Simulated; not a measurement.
# H-type MoSSe bilayer (3R stacking) in a perpendicular field, part 2 of 2

Wanted: the out-of-plane response of the H-type MoSSe bilayer (3R stacking). A positive field points along +c.

Plane-wave DFT, PBE-D4, built-in PAW (the session's first sound run).

So far. Step 8 (Atoms held, field -0.25 V/Å): The dipole is -0.199 e·Å, -0.134 e·Å from its value without field, and the gap 0.998 eV. Step 9 (Response, atoms held): The induced dipole is that of a conductor 10.79 Å thick.

**10. With spin-orbit coupling, k-mesh 12×12×1**

This step: plane-wave DFT, PBE, fully relativistic PAW with spin-orbit coupling.

Heavy atoms split their bands by spin-orbit coupling, so this run uses fully relativistic files and two-component states.

File input.yaml:

```yaml
crystal:
  lattice:
    - [3.2184290926, 0.0, 0.0]
    - [-1.6092145463, 2.7872413545, 0.0]
    - [0.0, 0.0, 27.4236609643]
  atoms:
    - { symbol: Se, position: [0.3333333333, 0.6666666667, 0.3281837539] }
    - { symbol: Mo, position: [0.0, 0.0, 0.3904683837] }
    - { symbol: S, position: [0.3333333333, 0.6666666667, 0.4462179722] }
    - { symbol: Se, position: [0.6666666667, 0.3333333333, 0.5537613363] }
    - { symbol: Mo, position: [0.3333333333, 0.6666666667, 0.615991125] }
    - { symbol: S, position: [0.6666666667, 0.3333333333, 0.6718162461] }
kpoints:
  mp_grid: { grid: [12, 12, 1] }
  band_path:
    path: [[0, 0, 0], [0.5, 0, 0], [0.33333333, 0.33333333, 0], [0, 0, 0]]
    npoints: 16
hamiltonian:
  xc: pbe
  pseudopotentials: { kind: paw_fr }
magnetization:
  noncollinear: true
  spin_orbit: true
scf:
  occupations: { method: fermi_dirac, width: 0.02585 }
  convergence: { dr2_threshold: 1.0e-09 }
efield:
  axis: 3
  dipole_correction: true
  ramp_position: 0.97
  ramp_width: 0.06
  amplitude: 0
output:
  write_potential: true
  write_density: true
  volumetric_format: npy
```

Launch:

```bash
> dft run input.yaml --threads 4 --pin off --max-ram 6144MiB --backend cpu --events-out ev --progress --plain --runs-dir out
```

Run time: 93 s. Hardware: 4 threads of Intel Xeon Platinum 8259CL at 2.50GHz (Skylake/Cascade Lake), shared host; peak memory 2.3 GiB; 6.1 min of CPU time.

Numbers from this step:

```
dipole along the normal            : -0.06584 e·Å
gap along the path                 : 0.8555 eV
smallest direct gap along the path : 1.004 eV
step between the vacuum levels     : 1.328 eV
ionisation energy, upper face      : 5.777 eV
electron affinity, upper face      : 4.922 eV
ionisation energy, lower face      : 4.449 eV
gap, the smaller of path and mesh  : 0.8555 eV
```

Electronic bands along the path, in eV, zero at the Fermi level of the run, which the smearing sets inside the gap:

| point | band 69 | band 70 | band 71 | band 72 | band 73 | band 74 | band 75 | band 76 |
| --- | --- | --- | --- | --- | --- | --- | --- | --- |
| Γ | -1.04 | -1.04 | -0.42 | -0.42 | 1.58 | 1.58 | 1.67 | 1.67 |
| halfway | -1.74 | -1.74 | -1.33 | -1.32 | 0.70 | 0.73 | 1.15 | 1.15 |
| M | -1.37 | -1.37 | -1.25 | -1.25 | 0.96 | 0.96 | 1.38 | 1.38 |
| halfway | -1.50 | -1.38 | -0.95 | -0.82 | 0.81 | 0.85 | 1.38 | 1.40 |
| K | -1.29 | -1.12 | -0.73 | -0.57 | 0.44 | 0.45 | 1.01 | 1.02 |
| halfway | -1.78 | -1.74 | -1.27 | -1.21 | 0.49 | 0.50 | 1.00 | 1.02 |
| Γ | -1.04 | -1.04 | -0.42 | -0.42 | 1.58 | 1.58 | 1.67 | 1.67 |

The gap is 0.86 eV, with the valence edge 5.78 eV and the conduction edge 4.92 eV under the upper vacuum level.

**11. With spin-orbit coupling, k-mesh 12×12×1, field 0.2 V/Å**

The same in a field along the normal.

input.yaml, as its differences from that of step 10:

```diff
@@ -14,5 +14,3 @@
   mp_grid: { grid: [12, 12, 1] }
-  band_path:
-    path: [[0, 0, 0], [0.5, 0, 0], [0.33333333, 0.33333333, 0], [0, 0, 0]]
-    npoints: 16
+  band_path: { path: [[0, 0, 0], [0.12, 0, 0]], npoints: 24 }
 hamiltonian:
@@ -31,3 +29,3 @@
   ramp_width: 0.06
-  amplitude: 0
+  amplitude: 0.2
 output:
```

Elapsed: 67 s, on 4 threads; peak memory 2.3 GiB; 4.4 min of CPU time.

Numbers from this step:

| Quantity | Value |
| --- | --- |
| dipole along the normal | 0.04129 e·Å |
| gap along the path | 1.532 eV |
| smallest direct gap along the path | 1.779 eV |
| gap, the smaller of path and mesh | 0.7406 eV |

The dipole is 0.0413 e·Å, and the gap 0.741 eV.

**12. Spin splitting near the zone centre**

This step: plane-wave DFT, PBE, fully relativistic PAW with spin-orbit coupling; spin splitting near the zone centre.

Levels that meet at the zone centre are followed outwards; a split that grows in proportion to k gives the Rashba parameter as ΔE/2k.

Numbers from this step:

* largest split over 2k that stays linear in k: 0.3608 eV Å

Groups of levels that meet at the zone centre and whose split, tested at two k, grows in proportion to k or stays under 1 meV; groups that fail this test are left out. Spin splitting, by row:

| level at the first point (eV from the Fermi level) | states | split at k = 0.034 1/A (eV) | split over 2k (eV Å) |
| --- | --- | --- | --- |
| -2.359 | 2 | 0.0041 | 0.06063 |
| -2.341 | 2 | 0.0142 | 0.21 |
| -1.78 | 2 | 0.0244 | 0.3608 |
| -1.006 | 2 | 0.0051 | 0.07541 |
| -0.3599 | 2 | 0.0018 | 0.02662 |

**13. The same run with other settings**

This step: plane-wave DFT, PBE-D4, built-in PAW.

A run with a changed input: it repeats the earlier run at 0.03 V/Å with efield.dipole_correction from true to false and efield.amplitude from 0.03 to 0.05.

input.yaml, the sections that differ from step 11:

```yaml
kpoints:
  mp_grid: { grid: [18, 18, 1] }
  band_path:
    path: [[0, 0, 0], [0.5, 0, 0], [0.33333333, 0.33333333, 0], [0, 0, 0]]
    npoints: 16
hamiltonian:
  xc: pbe
  dispersion: d4
scf:
  occupations: { method: fermi_dirac, width: 0.02585 }
  convergence: { dr2_threshold: 1.0e-10 }
efield:
  axis: 3
  dipole_correction: false
  ramp_position: 0.97
  ramp_width: 0.06
  amplitude: 0.05
# crystal, output: as in step 11
# magnetization: removed
```

Elapsed: 16 s, on 4 threads; peak memory 0.86 GiB.

| quantity | this run | earlier run | difference |
| --- | --- | --- | --- |
| dipole along the normal (e·Å) | -0.06414 | -0.04960 | -0.015 |
| gap along the path (eV) | 0.8705 | 0.8555 | 0.015 |
| smallest direct gap along the path (eV) | 1.097 | 1.076 | 0.020 |

The applied field differs, and the slope found earlier predicts a dipole of -0.0389 e·Å; this run gives -0.0641 e·Å, 0.025 e·Å less.

With the dipole correction off, the periodic images add a field of their own to the typed one.

Besides the dipole, what moves beyond 0.01 in its unit (for the dipole 0.5 % and 5e-5 e·Å): smallest direct gap along the path (+0.0204 eV) and gap along the path (+0.015 eV).

These numbers are not those of the isolated slab.

**14. A changed input**

Another changed input: it repeats the earlier run at 0.03 V/Å with efield.dipole_correction from true to false.

input.yaml, as its differences from that of step 13:

```diff
@@ -28,3 +28,3 @@
   ramp_width: 0.06
-  amplitude: 0.05
+  amplitude: 0.03
 output:
```

Elapsed: 16 s, on 4 threads; peak memory 0.86 GiB; 61 s of CPU time.

| quantity | this run | earlier run | difference |
| --- | --- | --- | --- |
| dipole along the normal (e·Å) | -0.08179 | -0.04960 | -0.032 |
| gap along the path (eV) | 0.8883 | 0.8555 | 0.033 |
| smallest direct gap along the path (eV) | 1.122 | 1.076 | 0.045 |

With the dipole correction off, the periodic images add a field of their own to the typed one.

What moves beyond 0.01 in its unit (for the dipole 0.5 % and 5e-5 e·Å): dipole along the normal (-0.0322 e·Å), smallest direct gap along the path (+0.0452 eV) and gap along the path (+0.0328 eV).

These numbers are not those of the isolated slab.

**15. Results**

```yaml
gap_without_field: 0.872 eV
ionisation_energy_upper_face: 5.79 eV
electron_affinity_upper_face: 4.91 eV
step_between_the_vacuum_levels: 1.32 eV
equivalent_conductor_thickness_atoms_held: 10.8 Å
largest_split_over_2k_that_stays_linear_in_k_at_0p2_v_a: 0.361 eV Å
```

**Reading.** The induced dipole equals that of a perfect conductor 10.79 Å thick, while the outer atoms lie 9.42 Å apart; an out-of-plane ε follows only once a thickness t is chosen, by 1 − 1/ε = 10.79 Å / t. The two faces differ: the vacuum level above lies 1.32 eV higher than the one below. The gap goes from 0.87 eV to 1.00 eV at -0.25 V/Å. With the field reversed the gap is 0.73 eV at 0.25 V/Å. Semilocal functionals give gaps that are too small, and excitons are not included. The field series itself is without spin-orbit coupling.

[Logs are printed without paths, hosts, clocks, repeated set-up lines and the standing remarks that a program may print on its own settings, such as how far it seeks lower states.]

[Hosts, paths, dates, database ids (printed as entryN), source tags and the programs' standing remarks are cut or masked in the printed files.]

[Maps of the electrostatic potential energy from the program leave out the sawtooth potential of an applied field or a dipole correction, so their vacuum need not be flat; planar profiles and work functions include it.]
